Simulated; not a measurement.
## CrGe2N4 monolayer in a perpendicular field

The cell holds 7 atoms: 4 N, 2 Ge and 1 Cr. Cell: a = 2.941 Å, b = 2.941 Å, c = 25.349 Å, α = 90.0°, β = 90.0°, γ = 120.0°. Vacuum lies along c.

```
method                                     : plane-wave DFT, PBE-D3(BJ), built-in PAW (set soft_1); PAW set soft_1 (and 1 further level or step)
program                                    : unnamed code
settings of one run                        : cutoff 420 eV, 18×18×1 k-mesh, smearing width 0.02585 eV, 1 layers, stack CrGe2N4 monolayer, PAW set soft 1
cost                                       : 4 runs, 4.7 min in all on 4 threads of Intel Xeon Platinum 8259CL at 2.50GHz (Skylake/Cascade Lake), shared host (the runs of this entry)
notes                                      : The program’s warnings: xc potential rough in thin density. Semilocal functionals give gaps that are too small, and excitons are not included. The first relaxation ran with spin and lost its moment, and the later runs have none; other magnetic states were not tried. Spin-orbit coupling is left out. The outer anions sit over the metal atoms, one of several polytypes of such layers and not the lowest for every compound.
gap without field                          : 0.214 eV
ionisation energy, upper face              : 5.87 eV
electron affinity, upper face              : 5.65 eV
equivalent conductor thickness, atoms held : 8.29 Å
```

The induced dipole equals that of a perfect conductor 8.29 Å thick, while the outer atoms lie 7.35 Å apart; an out-of-plane ε follows only once a thickness t is chosen, by 1 − 1/ε = 8.29 Å / t. The gap stays within 0.01 eV of 0.21 eV over the fields run, up to 0.1 V/Å in size.

[Logs are printed without paths, hosts, clocks, repeated set-up lines and the standing remarks that a program may print on its own settings, such as how far it seeks lower states.]

[Hosts, paths, dates, database ids (printed as entryN), source tags and the programs' standing remarks are cut or masked in the printed files.]

[Maps of the electrostatic potential energy from the program leave out the sawtooth potential of an applied field or a dipole correction, so their vacuum need not be flat; planar profiles and work functions include it.]
